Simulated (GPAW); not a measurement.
An input for GPAW 26.7.0 (NaH (honeycomb monolayer)):

```python
import json
import numpy as np
from gpaw.mpi import world
from gpaw.response.g0w0 import G0W0

gw = G0W0('full.gpw',
    filename='gw',
    kpts=[0, 6, 11],
    bands=(2, 6),
    ecut=60,
    nbands=138,
    truncation='2D',
    integrate_gamma='sphere',
    q0_correction=True,
    frequencies={'type': 'nonlinear', 'domega0': 0.15, 'omega2': 15.0},
    eta=0.1,
    nblocksmax=True)
gw.calculate()
res = {mode: {k: v for k, v in r.items() if k != 'sigma_eskwn'}
       for mode, r in gw.all_results.items()}

if world.rank == 0:
    with open('result.json', 'w') as f:
        json.dump(res, f, default=lambda x: x.tolist())
```

```sh
mpirun -n 4 gpaw python run.py
```

The stored states that it reads are on a 9×9×1 mesh. The cell holds 2 atoms: 1 Na and 1 H. Cell: a = 3.648 Å, b = 3.648 Å, c = 11.400 Å, α = 90.0°, β = 90.0°, γ = 120.0°. Vacuum lies along c.

Question: How long will it take on 4 MPI ranks of Arm Neoverse V1, shared host, and how much memory?

It took 2.3 min; on shared hardware allow 68 s to 4.5 min. Peak host memory was 1.8 GiB.

The screening grows as filled bands × empty bands × pairs of k points, times the square of the screening basis for the matrix.

[Paths, hosts, dates, memory and timing lines, banners, echoed tables and standing remarks are left out of the program output.]

[Logs are printed without paths, hosts, clocks, repeated set-up lines and the standing remarks that a program may print on its own settings, such as how far it seeks lower states.]

[Runs of the session that timed out or met a known fault of the program may be left out.]

[Hosts, paths, dates, database ids (printed as entryN), source tags and the programs' standing remarks are cut or masked in the printed files.]
